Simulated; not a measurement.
Planning a run of the program on SnS (puckered monolayer (GeS type)). The input:

```yaml
crystal:
  lattice:
    - [4.3204651775, 0.0, 0.0]
    - [0.0, 4.0691813378, 0.0]
    - [0.0, 0.0, 28.9]
  atoms:
    - { symbol: Sn, position: [0.0905231526, 0.0, 0.549256115] }
    - { symbol: S, position: [0.5094768474, 0.5, 0.5394962106] }
    - { symbol: Sn, position: [0.5905231526, 0.5, 0.450743885] }
    - { symbol: S, position: [0.0094768474, 0.0, 0.4605037894] }
  periodic: [true, true, false]
kpoints:
  mp_grid: { grid: [4, 6, 1] }
  band_path:
    path:
      - [0.0, 0.0, 0.0]
      - [0.5, 0.0, 0.0]
      - [0.5, 0.5, 0.0]
      - [0.0, 0.5, 0.0]
      - [0.4, 0.0, 0.0]
      - [0.0, 0.4, 0.0]
    npoints: 1
hamiltonian:
  xc: pbe
  pseudopotentials: { kind: paw_fr, paw: { folder: soft_1 } }
scf:
  occupations: { method: fermi_dirac, width: 0.02 }
  n_extra_bands: 10
magnetization:
  noncollinear: true
  spin_orbit: true
output:
  eigenvalues: true
```

```sh
dft run input.yaml --threads 4 --pin off --max-ram 17510MiB --backend cpu --events-out ev --progress --plain --runs-dir out
```

Q: Estimate wall time and host memory on 4 threads of Arm Neoverse V1, shared host.

It took 47 s; on shared hardware allow 23 s to 94 s. Peak host memory was 2.1 GiB. The sizes that set the cost: 9895 plane waves a state, 12 irreducible k points and 9 SCF cycles.

[Paths, hosts, dates, memory and timing lines, banners, echoed tables and standing remarks are left out of the program output.]

[Logs are printed without paths, hosts, clocks, repeated set-up lines and the standing remarks that a program may print on its own settings, such as how far it seeks lower states.]

[Runs of the session that timed out or met a known fault of the program may be left out.]

[Cells called generated may have been cut or substituted from an entry of the Crystallography Open Database or the Materials Project.]

[Hosts, paths, dates, database ids (printed as entryN), source tags and the programs' standing remarks are cut or masked in the printed files.]
